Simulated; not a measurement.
## HfO2 monolayer (1T): optical mode 3 A2u against strain, fitted and tested on a withheld row

System: HfO2 monolayer (1T), 1 Hf and 2 O in the cell. From the study “HfO2 monolayer (1T): modes against biaxial strain in the plane of the sheet”.

Method: DFT PBE, scalar-relativistic, plane waves, PAW; PAW set soft_1. Settings shared by all rows: cutoff 420 eV, 9×9×1 k-mesh. These are harmonic frequencies at zero temperature: anharmonic shifts, linewidths and thermal expansion are left out. Spin-orbit coupling is left out, which can matter for the heavy elements here. The starting cell was built on a prototype and not taken from a measurement. Only the zone centre was solved, so an instability at another wavevector cannot show here. In a sheet the LO-TO splitting vanishes at the zone centre, so no such term is missing here.

Optical modes are counted from below at rest and tracked from member to member by their patterns, and modes that stay within 0.3 cm⁻¹ of each other stand once; labels, where given, are those at rest; the cell is clamped and the atoms are relaxed.

The table, with one value held back:

| strain (%) | optical mode 3 A2u (cm⁻¹) |
| --- | --- |
| -3 | 555.90 |
| -2 | 544.42 |
| -1 | 533.21 |
| 0 | 522.27 |
| 1 | 511.64 |
| 2 | 501.33 |
| 3 | 491.33 |
| 4 | 481.64 |
| 5 | ? |

Q: Choose a law, fit it, and give the withheld optical mode 3 A2u (strain = 5 %).

**Law.** A mode that keeps its pattern shifts smoothly with strain, linearly at first; a cubic holds the slope and its change. In symbols, ω = c0 + c1 x + c2 x² + c3 x³, x in %, with optical mode 3 A2u in cm⁻¹.

**Fit.** Least squares on 8 rows gives c0 = 522.277, c1 = -10.7791, c2 = 0.14838 and c3 = 0.0017172.

| strain (%) | computed | fit | computed − fit |
| --- | --- | --- | --- |
| -3 | 555.90 | 555.903 | -0.003 |
| -2 | 544.42 | 544.415 | 0.005 |
| -1 | 533.21 | 533.203 | 0.007 |
| 0 | 522.27 | 522.277 | -0.007 |
| 1 | 511.64 | 511.648 | -0.008 |
| 2 | 501.33 | 501.326 | 0.004 |
| 3 | 491.33 | 491.321 | 0.009 |
| 4 | 481.64 | 481.645 | -0.005 |

At zero strain the mode shifts by -10.8 cm⁻¹, or -2.06 %, for each percent of strain.

**Prediction.** At strain = 5 % the law predicts 472.306 cm⁻¹. The computed value is 472.27 cm⁻¹, 0.036 below the prediction (under 0.1 % of it). The row lies beyond the fitted rows, so this is an extrapolation. The miss is 5.7 times the rms residual of the fit, 0.006.

Measured cost of this study's runs, whether or not they are used above (PBE, HfO2, 3 atoms, k-mesh 9×9×1, cutoff 420 eV), all on 4 threads of Arm Neoverse V1, shared host:

| run | runs | wall time |
| --- | --- | --- |
| cell relaxation | 3 | 4.3 to 14 s each |
| DFPT phonons | 9 | 34 to 38 s each |
| relaxation of atoms | 8 | 5.9 to 6.4 s each |

[Hosts, paths, dates, database ids (printed as entryN), source tags and the programs' standing remarks are cut or masked in the printed files.]
